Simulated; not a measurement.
# Simulated STM of Ag(110)-(2x1)-Sb surface alloy

What would an STM show on Ag(110)-(2x1)-Sb surface alloy at several biases?

Program: an electronic-structure code. Level of theory: plane-wave DFT, LDA, built-in PAW, in the first sound run; inputs show where later runs differ. Results are calculated unless marked as measured.

## 1. Starting point

The cell holds 10 atoms: 9 Ag and 1 Sb. Cell: a = 4.090 Å, b = 5.784 Å, c = 23.084 Å, α = 90.0°, β = 90.0°, γ = 90.0°. Vacuum lies along c.

Structure file:

```cif
data_structure
_symmetry_space_group_name_H-M 'P 1'
_symmetry_Int_Tables_number 1
_cell_length_a 4.0900
_cell_length_b 5.7841
_cell_length_c 23.0841
_cell_angle_alpha 90.000
_cell_angle_beta 90.000
_cell_angle_gamma 90.000
_cell_volume 546.10
loop_
_atom_site_label
_atom_site_type_symbol
_atom_site_fract_x
_atom_site_fract_y
_atom_site_fract_z
_atom_site_occupancy
Ag1 Ag 0.00000 0.00000 0.36822 1
Ag2 Ag 0.00000 0.50000 0.36822 1
Ag3 Ag 0.50000 0.25000 0.43086 1
Ag4 Ag 0.50000 0.75000 0.43086 1
Ag5 Ag 0.00000 0.00000 0.49350 1
Ag6 Ag 0.00000 0.50000 0.49350 1
Ag7 Ag 0.50000 0.25000 0.55614 1
Ag8 Ag 0.50000 0.75000 0.55614 1
Ag9 Ag 0.00000 0.00000 0.61879 1
Sb10 Sb 0.00000 0.50000 0.63178 1
```

## 2. Relaxation

The structure is relaxed first, because levels and dipoles at a surface follow the positions of the outer atoms.

input.yaml

```yaml
crystal:
  lattice:
    - [4.09, 0.0, 0.0]
    - [0.0, 5.7841334701, 0.0]
    - [0.0, 0.0, 23.0841334701]
  atoms:
    - { symbol: Ag, position: [0.0, 0.0, 0.3682182834] }
    - { symbol: Ag, position: [0.0, 0.5, 0.3682182834] }
    - { symbol: Ag, position: [0.5, 0.25, 0.4308601568] }
    - { symbol: Ag, position: [0.5, 0.75, 0.4308601568] }
    - { symbol: Ag, position: [0.0, 0.0, 0.4935020303] }
    - { symbol: Ag, position: [0.0, 0.5, 0.4935020303] }
    - { symbol: Ag, position: [0.5, 0.25, 0.5561439037] }
    - { symbol: Ag, position: [0.5, 0.75, 0.5561439037] }
    - { symbol: Ag, position: [0.0, 0.0, 0.6187857772] }
    - { symbol: Sb, position: [0.0, 0.5, 0.6317817166] }
kpoints:
  mp_grid: { grid: [7, 5, 1] }
hamiltonian:
  xc: lda
scf:
  occupations: { method: fermi_dirac, width: 0.1 }
  convergence: { dr2_threshold: 1.0e-08 }
efield:
  axis: 3
  dipole_correction: true
  ramp_position: 0.97
  ramp_width: 0.06
relax:
  f_tol: 0.015
  max_steps: 90
  constraints: [{ sites: [0, 1, 2, 3] }]
output:
  write_potential: true
  write_density: true
  volumetric_format: npy
```

Run with:

```
dft run input.yaml --threads 4 --pin off --max-ram 6144MiB --backend cpu --events-out ev --progress --plain --runs-dir out
```

Numbers of over 12 decimals in the logs are rounded to 6 here.

Output:

```text
Engine: dft, x86_64-unknown-linux-gnu
Pseudopotentials: kind: paw
Pseudopotential: Ag, paw, valence charge 19, recommended cutoff 420 eV (normal), Ag.paw
Pseudopotential: Sb, paw, valence charge 15, recommended cutoff 420 eV (normal), Sb.paw
Functional definition: SPW92
  exchange = slater_x
  correlation = pw_c
Crystal: 10 atoms, lattice volume = 546.104 Å³
Basis set: ecut = 420 eV, 10691 PW (Γ)
Bands: 112, of which v1, the nominal top of the filled ones, is band 93 counted from 1 (92 counted from 0)
Symmetry: 4 space group operations
Space group: Pmm2 (ITA 25), of the structure as read, at distance tolerance 8.2e-5 Å
k-points: 12 of 35
Non-local potential: Ag, projectors of the file, l = 0: 3, l = 1: 2, l = 2: 2, l = 3: 1
Non-local potential: Sb, projectors of the file, l = 0: 2, l = 1: 2, l = 2: 2, l = 3: 2
PAW form: soft (Blöchl's): semilocal exchange-correlation on the pseudo side does not see the compensation charge
PAW frozen core: Ag, regenerated for the run's functional, and the local potential with it (the file was generated under x = pbe(κ = 0.804, μ = 0.219515), c = pbe(β = 0.066725))
PAW frozen core: Sb, regenerated for the run's functional, and the local potential with it (the file was generated under x = pbe(κ = 0.804, μ = 0.219515), c = pbe(β = 0.066725))
PAW one-centre angular grid: Ag, 590 points (default); XC on 64 Gauss nodes
PAW one-centre angular grid: Sb, 590 points (default); XC on 64 Gauss nodes
Initial density: superposition of atomic densities (neutral atoms: chi_scale 0, normalization atom), corrected by the library's trained network
Initial wavefunctions: pseudopotential atomic-orbital guess
Functional: x = slater, c = lda
SCF iter   1: F=—  HF=-73455.546268 eV  |F-HF|=—  |Δ(HF+E_count)|=         —  Δρ=7.02e-3  dr2=2.55e-1  ethr=1.77e-3  p=-0.028 e·Å  D=-9.24e-3 V/Å  ΔV_dip=0.21 eV  dr2_dipole=3.55e-3  V_vac-E_F(+/−)=4.72/4.50 eV  ⟨swp⟩=8.0  Hψ=5730  notcnv=0  defer=50
efield: sawtooth ramp at fractional position 0.9700 (set: `efield.ramp_position`, or a place that a band, a saddle search or an elastic batch's reference lends), width 0.0600; the density the first Hamiltonian is built on has a dipole p = -0.028 e·Å; the dipole correction subtracts the counter field D = -9.24e-3 V/Å, which shifts the + side's vacuum level by +0.21 eV against the − side's; the planar-averaged density in the ramp window peaks in size at 7.9e-6 e/Å³
preconditioner: auto → LDOS  [metal: Δε(μ)=0.121 eV  Ē_g=8.531 eV  σ=0.100 eV  W_gap=0.28  n_scr=118 (ndim 8)  ℏωp=16.2 eV  f_vac=0.613  D(μ)=3.44/eV (n_scr^D=6)  β→1.0]
SCF iter   2: F=—  HF=-73455.627249 eV  |F-HF|=—  |Δ(HF+E_count)|=   8.10e-2  Δρ=1.02e-2  dr2=4.75e-1  ethr=1.37e-4  p=-0.009 e·Å  D=-2.88e-3 V/Å  ΔV_dip=0.07 eV  dr2_dipole=1.84e-3  V_vac-E_F(+/−)=4.75/4.68 eV  ⟨swp⟩=2.5  Hψ=2814  notcnv=0  defer=91
SCF iter   3: F=—  HF=-73455.488094 eV  |F-HF|=—  |Δ(HF+E_count)|=   1.39e-1  Δρ=1.21e-3  dr2=7.11e-3  ethr=1.37e-4  p=-0.010 e·Å  D=-3.25e-3 V/Å  ΔV_dip=0.08 eV  dr2_dipole=1.45e-4  V_vac-E_F(+/−)=4.71/4.63 eV  ⟨swp⟩=2.0  Hψ=2482  notcnv=0  defer=91
SCF iter   4: F=—  HF=-73455.485720 eV  |F-HF|=—  |Δ(HF+E_count)|=   2.37e-3  Δρ=2.81e-4  dr2=4.58e-4  ethr=3.82e-6  p=-0.007 e·Å  D=-2.41e-3 V/Å  ΔV_dip=0.06 eV  dr2_dipole=1.47e-5  V_vac-E_F(+/−)=4.69/4.64 eV  ⟨swp⟩=3.0  Hψ=2682  notcnv=0  defer=91
SCF iter   5: F=—  HF=-73455.485594 eV  |F-HF|=—  |Δ(HF+E_count)|=   1.26e-4  Δρ=8.66e-5  dr2=5.42e-5  ethr=2.46e-7  p=-0.007 e·Å  D=-2.22e-3 V/Å  ΔV_dip=0.05 eV  dr2_dipole=5.74e-6  V_vac-E_F(+/−)=4.69/4.64 eV  ⟨swp⟩=2.1  Hψ=2318  notcnv=0  defer=91
SCF iter   6: F=—  HF=-73455.485592 eV  |F-HF|=—  |Δ(HF+E_count)|=   1.69e-6  Δρ=2.91e-5  dr2=9.11e-6  ethr=2.91e-8  p=-0.006 e·Å  D=-1.96e-3 V/Å  ΔV_dip=0.05 eV  dr2_dipole=2.08e-6  V_vac-E_F(+/−)=4.69/4.64 eV  ⟨swp⟩=2.2  Hψ=2285  notcnv=0  defer=91
SCF iter   7: F=—  HF=-73455.485653 eV  |F-HF|=—  |Δ(HF+E_count)|=   6.04e-5  Δρ=7.78e-6  dr2=4.97e-7  ethr=4.90e-9  p=-0.006 e·Å  D=-1.84e-3 V/Å  ΔV_dip=0.04 eV  dr2_dipole=1.56e-7  V_vac-E_F(+/−)=4.69/4.64 eV  ⟨swp⟩=2.0  Hψ=1983  notcnv=0  defer=91
SCF iter   8: F=—  HF=-73455.485653 eV  |F-HF|=—  |Δ(HF+E_count)|=   7.50e-8  Δρ=3.30e-6  dr2=8.64e-8  ethr=2.67e-10  p=-0.005 e·Å  D=-1.80e-3 V/Å  ΔV_dip=0.04 eV  dr2_dipole=1.87e-8  V_vac-E_F(+/−)=4.69/4.64 eV  ⟨swp⟩=2.0  Hψ=1984  notcnv=0  defer=91
SCF iter   9: F=—  HF=-73455.485653 eV  |F-HF|=—  |Δ(HF+E_count)|=   2.82e-8  Δρ=1.18e-6  dr2=1.07e-8  ethr=4.65e-11  p=-0.005 e·Å  D=-1.78e-3 V/Å  ΔV_dip=0.04 eV  dr2_dipole=1.02e-9  V_vac-E_F(+/−)=4.68/4.64 eV  ⟨swp⟩=2.0  Hψ=1937  notcnv=0  defer=91
SCF iter  10: F=-73455.485653 eV  HF=-73455.485653 eV  |F-HF|=3.49e-10  |Δ(HF+E_count)|=   2.95e-9  Δρ=3.79e-7  dr2=1.38e-9  ethr=5.38e-12  p=-0.005 e·Å  D=-1.77e-3 V/Å  ΔV_dip=0.04 eV  dr2_dipole=1.03e-11  V_vac-E_F(+/−)=4.68/4.64 eV  ⟨swp⟩=8.7  Hψ=7872  notcnv=0
SCF 1 converged in 10 iterations: F = -73455.485653 eV  dr2 = 1.38e-9
  greatest PAW one-centre occupation: 1.002 electrons in one spin orbital (limit 2), on the Ag atom at site 7 (counted from 0), in its partial waves of l = 0
relax step   1: F+E_penalty+E_count = -73455.48565289 eV  Δ(F+E_penalty+E_count) = +0.000e0 eV  max|allowed force component| = 9.574e-1 eV/Å  Δτ_max = 0.0000 Å  (10 SCF iters, accepted)
Initial density: handed on by an earlier stage of this run
Initial wavefunctions: those handed on with the density
iter 1 solved again at ethr=1.65e-5 eV; its pass at ethr=3.10e-3 eV (dr2=3.06e-2 eV) is discarded
SCF iter   1: F=—  HF=-73455.687545 eV  |F-HF|=—  |Δ(HF+E_count)|=         —  Δρ=2.45e-3  dr2=2.79e-2  ethr=1.65e-5  p=-0.005 e·Å  D=-1.77e-3 V/Å  ΔV_dip=0.04 eV  dr2_dipole=1.99e-6  V_vac-E_F(+/−)=4.65/4.61 eV  ⟨swp⟩=2.0  Hψ=5322  notcnv=0  defer=97
efield: sawtooth ramp at fractional position 0.9700 (set: `efield.ramp_position`, or a place that a band, a saddle search or an elastic batch's reference lends), width 0.0600; the density the first Hamiltonian is built on has a dipole p = -0.005 e·Å; the dipole correction subtracts the counter field D = -1.77e-3 V/Å, which shifts the + side's vacuum level by +0.04 eV against the − side's; the planar-averaged density in the ramp window peaks in size at 6.4e-7 e/Å³
preconditioner: auto → LDOS  [metal: Δε(μ)=0.151 eV  Ē_g=8.744 eV  σ=0.100 eV  W_gap=0.36  n_scr=118 (ndim 8)  ℏωp=16.2 eV  f_vac=0.619  D(μ)=3.32/eV (n_scr^D=6)  β→1.0]
[...]
SCF iter   7: F=—  HF=-73455.771917 eV  |F-HF|=—  |Δ(HF+E_count)|=   2.39e-5  Δρ=3.53e-6  dr2=6.85e-8  ethr=7.14e-10  p=-0.005 e·Å  D=-1.76e-3 V/Å  ΔV_dip=0.04 eV  dr2_dipole=8.19e-9  V_vac-E_F(+/−)=4.61/4.57 eV  ⟨swp⟩=2.8  Hψ=2856  notcnv=0  defer=109
SCF iter   8: F=-73455.771917 eV  HF=-73455.771917 eV  |F-HF|=2.44e-9  |Δ(HF+E_count)|=   8.87e-8  Δρ=1.11e-6  dr2=7.62e-9  ethr=5.38e-12  p=-0.005 e·Å  D=-1.77e-3 V/Å  ΔV_dip=0.04 eV  dr2_dipole=1.38e-9  V_vac-E_F(+/−)=4.61/4.57 eV  ⟨swp⟩=10.0  Hψ=8829  notcnv=0
SCF 3 converged in 8 iterations: F = -73455.771917 eV  dr2 = 7.62e-9
relax step   3: F+E_penalty+E_count = -73455.77191682 eV  Δ(F+E_penalty+E_count) = -9.291e-2 eV  max|allowed force component| = 1.543e-1 eV/Å  Δτ_max = 0.1985 Å  (8 SCF iters, accepted)
[...]
relax step   4: F+E_penalty+E_count = -73455.78435276 eV  Δ(F+E_penalty+E_count) = -1.244e-2 eV  max|allowed force component| = 5.526e-2 eV/Å  Δτ_max = 0.0757 Å  (8 SCF iters, accepted)
SCF iter   1: F=—  HF=-73455.785947 eV  |F-HF|=—  |Δ(HF+E_count)|=         —  Δρ=5.00e-4  dr2=1.20e-3  ethr=5.92e-6  p=-0.009 e·Å  D=-2.98e-3 V/Å  ΔV_dip=0.07 eV  dr2_dipole=1.45e-5  V_vac-E_F(+/−)=4.61/4.54 eV  ⟨swp⟩=3.0  Hψ=3376  notcnv=0  defer=111
efield: sawtooth ramp at fractional position 0.9700 (set: `efield.ramp_position`, or a place that a band, a saddle search or an elastic batch's reference lends), width 0.0600; the density the first Hamiltonian is built on has a dipole p = -0.009 e·Å; the dipole correction subtracts the counter field D = -2.98e-3 V/Å, which shifts the + side's vacuum level by +0.07 eV against the − side's; the planar-averaged density in the ramp window peaks in size at 8.1e-7 e/Å³
preconditioner: auto → LDOS  [metal: Δε(μ)=0.058 eV  Ē_g=8.903 eV  σ=0.100 eV  W_gap=0.14  n_scr=118 (ndim 8)  ℏωp=16.2 eV  f_vac=0.628  D(μ)=3.19/eV (n_scr^D=6)  β→1.0]
SCF iter   2: F=—  HF=-73455.785773 eV  |F-HF|=—  |Δ(HF+E_count)|=   1.74e-4  Δρ=3.72e-4  dr2=1.55e-3  ethr=6.43e-7  p=-0.008 e·Å  D=-2.53e-3 V/Å  ΔV_dip=0.06 eV  dr2_dipole=2.81e-4  V_vac-E_F(+/−)=4.61/4.55 eV  ⟨swp⟩=2.6  Hψ=2695  notcnv=0  defer=111
SCF iter   3: F=—  HF=-73455.785442 eV  |F-HF|=—  |Δ(HF+E_count)|=   3.32e-4  Δρ=5.01e-5  dr2=3.06e-5  ethr=6.43e-7  p=-0.009 e·Å  D=-2.82e-3 V/Å  ΔV_dip=0.07 eV  dr2_dipole=7.90e-6  V_vac-E_F(+/−)=4.61/4.55 eV  ⟨swp⟩=2.1  Hψ=1858  notcnv=0  defer=111
SCF iter   4: F=—  HF=-73455.785471 eV  |F-HF|=—  |Δ(HF+E_count)|=   2.90e-5  Δρ=5.30e-5  dr2=1.52e-5  ethr=1.64e-8  p=-0.009 e·Å  D=-2.82e-3 V/Å  ΔV_dip=0.07 eV  dr2_dipole=9.41e-9  V_vac-E_F(+/−)=4.61/4.54 eV  ⟨swp⟩=2.9  Hψ=2606  notcnv=0  defer=111
SCF iter   5: F=—  HF=-73455.785483 eV  |F-HF|=—  |Δ(HF+E_count)|=   1.29e-5  Δρ=6.03e-6  dr2=2.10e-7  ethr=8.18e-9  p=-0.009 e·Å  D=-2.83e-3 V/Å  ΔV_dip=0.07 eV  dr2_dipole=3.75e-9  V_vac-E_F(+/−)=4.61/4.54 eV  ⟨swp⟩=2.0  Hψ=2276  notcnv=0  defer=111
SCF iter   6: F=—  HF=-73455.785483 eV  |F-HF|=—  |Δ(HF+E_count)|=   5.73e-8  Δρ=1.83e-6  dr2=1.72e-8  ethr=1.13e-10  p=-0.009 e·Å  D=-2.82e-3 V/Å  ΔV_dip=0.07 eV  dr2_dipole=2.56e-10  V_vac-E_F(+/−)=4.61/4.54 eV  ⟨swp⟩=3.0  Hψ=2344  notcnv=0  defer=111
SCF iter   7: F=-73455.785484 eV  HF=-73455.785484 eV  |F-HF|=2.52e-9  |Δ(HF+E_count)|=   5.87e-8  Δρ=6.57e-7  dr2=2.31e-9  ethr=5.38e-12  p=-0.008 e·Å  D=-2.81e-3 V/Å  ΔV_dip=0.06 eV  dr2_dipole=1.57e-10  V_vac-E_F(+/−)=4.61/4.54 eV  ⟨swp⟩=9.0  Hψ=8335  notcnv=0
SCF 5 converged in 7 iterations: F = -73455.785484 eV  dr2 = 2.31e-9
relax step   5: F+E_penalty+E_count = -73455.78548355 eV  Δ(F+E_penalty+E_count) = -1.131e-3 eV  max|allowed force component| = 7.402e-3 eV/Å  Δτ_max = 0.0162 Å  (7 SCF iters, accepted)
NSCF: frozen V_eff on 12 k-points
the band table was solved once a step of the walk had ended and its energy, with any forces and stress, was formed, with the checks that follow a solve (7104 applications of the Hamiltonian). They found nothing against the state; the energy, forces and stress were not computed again (output.eigenvalues in the input reference)
WARN: The output density's exchange-correlation potential varies sharply where the density is thin. Do not read a vacuum level from v_tot or v_xc, or from such a field of the output density. On a cell that repeats whose density bears no net charge and no dipole along the vacuum's axis use v_es (v_loc + v_h of the components); under efield.dipole_correction with no amplitude use v_es + v_field, which holds any externa [...]
SCF converged after 7 iterations
Free energy (F): -73455.785484 eV
Harris-Foulkes:  -73455.785484 eV  (|F-HF|=2.52e-9)
Internal energy: -73455.676278 eV  (E = F + TS)
E sigma→0 (E₀):  -73455.730881 eV
Entropy (-TS):   -0.109206 eV (-10.921 meV/atom)
Fermi energy:    2.290050 eV
Dipole field:    D = -0.002802 V/Å  (p = -0.008456 e·Å, saw-weighted, corrected)
Work function:   Φ+ = 4.6094 eV   Φ− = 4.5447 eV
Levels:          The Fermi level and band energies are counted from a zero that moves with the ramp; work functions are not
--- Per-component energies (eV) ---
  E_band       = -4957.756448
  E_kinetic    = 4956.615749
  E_local      = -273464.923930  (includes V_loc(G=0)·N_el)
  E_nonlocal   = 1147.054497
  E_hartree    = 134413.490707
  E_xc         = -1787.640755
  E_vxc        = -2204.415241  (∫ρ·V_xc dr)
  E_paw        = -38362.070688  (= ΣΔE_a)
  E_vpaw       = -4218.913047  (= ΣTr[D̂ρ^β])
  E_aug_tail   = 0.002332  (compensation charges beyond the density's cutoff)
  E_efield     = 0.000012  (sawtooth field / dipole correction)
  E_vefield    = -0.153964  (∫n·V_field dr)
  E_ewald      = 99634.713707
  E_core_change = 7.082091  (= ΣΔE_core)
  E_smearing   = -0.109206  (= −TS)
  E_closure    = 0.000000  (closes the sum)
  Σ components = -73455.785484   (vs F -73455.785484, Δ=0.00e0)
--- Forces (eV/Å), atoms counted from 1 ---
  atom   1  Ag     0.00000000     0.00000000     0.42784906
  atom   2  Ag     0.00000000     0.00000000     0.64526972
  atom   3  Ag    -0.00000000    -0.04725225    -0.53777887
  atom   4  Ag    -0.00000000     0.04725225    -0.53777887
  atom   5  Ag     0.00000000     0.00000000     0.00521740
  atom   6  Ag    -0.00000000     0.00000000    -0.00260827
  atom   7  Ag    -0.00000000    -0.00210356     0.00370149
  atom   8  Ag     0.00000000     0.00210356     0.00370149
  atom   9  Ag    -0.00000000     0.00000000    -0.00740204
  atom  10  Sb    -0.00000000     0.00000000    -0.00033346
  max |Σ_I F_I| component: 1.62e-4 eV/Å
--- Band table (eV; the first three rows and the last of 12) ---
  k-point 0: bands = [... 89 lower, 0.5103, 0.6350, 1.8573, 2.1548, 2.3432, 2.6624, 3.7379, 4.2662, ... 15 higher]
  k-point 1: bands = [... 89 lower, -0.1294, 0.4638, 1.7164, 2.2697, 2.8989, 2.9490, 4.3975, 4.5657, ... 15 higher]
  k-point 2: bands = [... 89 lower, -0.5966, 0.0188, 1.3526, 2.5699, 3.4456, 3.9225, 4.7917, 5.3341, ... 15 higher]
  k-point 11: bands = [... 89 lower, 0.4242, 0.8592, 1.2931, 1.6415, 1.8614, 2.8407, 3.2878, 3.7848, ... 15 higher]
--- Relaxed structure (5 steps of the walk, 5 accepted, 0 SCFs on fresh bases) ---
  F+E_penalty+E_count = -73455.78548355 eV   max|allowed force component| = 7.402e-3 eV/Å
  atoms:
    - { symbol: Ag, position: [0.0, 0.0, 0.368218] }
    - { symbol: Ag, position: [0.0, 0.500000, 0.368218] }
    - { symbol: Ag, position: [0.500000, 0.250000, 0.430860] }
    - { symbol: Ag, position: [0.500000, 0.750000, 0.430860] }
    - { symbol: Ag, position: [-4.7596977039874615e-18, 0.0, 0.488438] }
    - { symbol: Ag, position: [-4.639918072776782e-18, 0.500000, 0.488566] }
    - { symbol: Ag, position: [0.500000, 0.248348, 0.551914] }
    - { symbol: Ag, position: [0.500000, 0.751652, 0.551914] }
    - { symbol: Ag, position: [-1.0734061605826994e-17, 0.0, 0.607366] }
    - { symbol: Sb, position: [-1.868339015364155e-17, 0.500000, 0.611904] }
```

Run time: 41 s. Hardware: 4 threads of Intel Xeon 6975P-C (Granite Rapids), shared host; peak memory 1.6 GiB; 2.6 min of CPU time.

Step by step:

| step | energy less that of the first step (eV) | largest force component (eV/Å) |
| --- | --- | --- |
| 1 | 0.0000 | 0.9574 |
| 2 | -0.1934 | 0.5601 |
| 3 | -0.2863 | 0.1543 |
| 4 | -0.2987 | 0.0553 |
| 5 | -0.2998 | 0.0074 |

Forces are held to the 4 operations that the run works with; a distortion that breaks them can't arise in this run.

The atoms that moved most (Å):

| atom | dx | dy | dz | length |
| --- | --- | --- | --- | --- |
| Sb10 | 0.000 | 0.000 | -0.459 | 0.459 |
| Ag9 | 0.000 | 0.000 | -0.264 | 0.264 |
| Ag5 | 0.000 | 0.000 | -0.117 | 0.117 |
| Ag6 | 0.000 | 0.000 | -0.114 | 0.114 |
| Ag7 | 0.000 | -0.010 | -0.098 | 0.098 |
| Ag8 | 0.000 | 0.010 | -0.098 | 0.098 |

Numbers from this step:

```yaml
energy_at_zero_smearing: -73455.7309 eV
work_function_upper_face: 4.609 eV
work_function_lower_face: 4.545 eV
dipole_along_the_normal: -0.008456 e·Å
step_between_the_vacuum_levels: 0.06468 eV
```

The relaxation took 5 steps and lowered the energy by 0.30 eV; the largest force on the free atoms ends at 0.0074 eV/Å.

The work function of the upper face is 4.61 eV.

(Continued in part 2 of 3.)

[Logs are printed without paths, hosts, clocks, repeated set-up lines and the standing remarks that a program may print on its own settings, such as how far it seeks lower states.]

[Hosts, paths, dates, database ids (printed as entryN), source tags and the programs' standing remarks are cut or masked in the printed files.]
